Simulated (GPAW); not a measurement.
## Zr2N(OH)2 MXene monolayer: dipole along the normal against field, fitted and tested on a withheld row

System: Zr2N(OH)2 MXene monolayer, 2 H, 2 O, 2 Zr and 1 N in the cell. Cell as run: a = 3.207, b = 3.207, c = 21.158 Å, angles 90.0, 90.0, 120.0°, 7 atoms. From the study “Screening of a field by Zr2N(OH)2 MXene monolayer”.

Method: GPAW, PAW setups; layer in a repeated cell with vacuum, relaxation of atoms and in-plane cell; induced dipole against applied field (GPAW 26.7.0). Settings shared by all rows: cutoff 500 eV. The cell holds an odd number of electrons, so without spin polarisation it must come out metallic and without a moment, whatever its true state. The layer's cell and atoms come from the relaxation; spin-orbit coupling and temperature are left out.

Results; the value marked ? is withheld:

```
field (V/Å)  dipole along the normal (e·Å)
       -0.2                        -0.1275
       -0.1                              ?
      -0.05                        -0.0318
          0                        -0.0008
       0.05                         0.0318
        0.1                         0.0637
        0.2                         0.1275
        0.3                         0.1918
```

**Question.** What dipole along the normal should the row at field = -0.1 V/Å hold? Fit a suitable law to the other rows.

**Law.** In a weak field the induced dipole is proportional to the field, so the points should lie on a straight line whose intercept is the permanent dipole. In symbols, p = c0 + c1 F, with dipole along the normal in e·Å.

**Fit.** Least squares on 7 rows: the means are 0.0571429 for F and 0.0363857 for the value; the sums about the means are Sxx = 0.162143 and Sxy = 0.103536. So c1 = Sxy/Sxx = 0.638546 and c0 = 0.0363857 − c1 × 0.0571429 = -1.0264e-4.

```
field (V/Å)  computed       fit  computed − fit
       -0.2   -0.1275  -0.12781         0.00031
      -0.05   -0.0318  -0.03203         0.00023
          0   -0.0008  -0.00010        -0.00070
       0.05    0.0318   0.03182        -0.00002
        0.1    0.0637   0.06375        -0.00005
        0.2    0.1275   0.12761        -0.00011
        0.3    0.1918   0.19146         0.00034
```

The slope, 0.639 e Å²/V, is the response of the cell; times 14.40 eV Å it is a polarisability volume α of 9.19 Å³. Over the cell's area of 8.905 Å², 4πα/A = 13 Å, which in a slab model is d (1 − 1/ε).

**Prediction.** At field = -0.1 V/Å the law predicts -0.06396 e·Å. The computed value is -0.0637 e·Å, 0.00026 above the prediction (0.4 % of it). The row lies between fitted rows, so this is an interpolation. The miss is smaller than the rms residual of the fit, 0.00033.

Wall times in the study that this comes from, which may hold more runs than are used here (GPAW, whole script, PBE, Zr2H2NO2, 7 atoms, k-mesh 12×12, cutoff 500 eV): 8 runs, 56 s to 3.6 min each, on 1 thread of Intel Xeon 6975P-C (Granite Rapids), shared host.

[Logs are printed without paths, hosts, clocks, repeated set-up lines and the standing remarks that a program may print on its own settings, such as how far it seeks lower states.]

[Hosts, paths, dates, database ids (printed as entryN), source tags and the programs' standing remarks are cut or masked in the printed files.]
